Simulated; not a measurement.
```
! title: A hypothetical structure for Mg2TiMn4Co
! method: DFT, PBE, plane-wave PAW, files of the set soft_1, scalar-relativistic, ferromagnetic start, cell and ions relaxed at zero pressure; PAW set soft_1
! program: unnamed code
! settings: cutoff 420 eV, 6×6×6 k-mesh, Fermi-Dirac occupations, smearing width 0.05 eV, collinear spin, PAW set soft 1, starting moments 2 4 4 4 4 1 0 0 μB
! cost: 1 run, 8.9 min in all on 4 threads of Arm Neoverse V2, shared host (the runs of this entry)
! notes: The run is spin-polarised, with a total moment of 11.27 μB a cell (absolute 14.54). The program’s warnings: seeded moment not kept.
! space group, relaxed: Cmmm
! conventional cell: a = 6.127, b = 8.595, c = 4.306 Å; α = 90.0°, β = 90.0°, γ = 90.0°
! volume per atom: 14.17 Å³ (guess 15.00)
! total moment: 11.27 μB in the cell of 8 atoms
CELL_PARAMETERS angstrom
4.30583 0.00000 0.00000
0.00000 3.06332 4.29730
0.00000 -3.06332 4.29730
ATOMIC_POSITIONS crystal
Co 0.50000 0.62716 0.62716
Mn 0.00000 0.39081 0.86351
Mn 0.00000 0.86351 0.39081
Mn 0.50000 0.12716 0.62716
Mn 0.50000 0.62716 0.12716
Ti 0.50000 0.12717 0.12717
Mg 0.00000 0.87975 0.87975
Mg 0.00000 0.37457 0.37457
```

[Logs are printed without paths, hosts, clocks, repeated set-up lines and the standing remarks that a program may print on its own settings, such as how far it seeks lower states.]

[Hosts, paths, dates, database ids (printed as entryN), source tags and the programs' standing remarks are cut or masked in the printed files.]
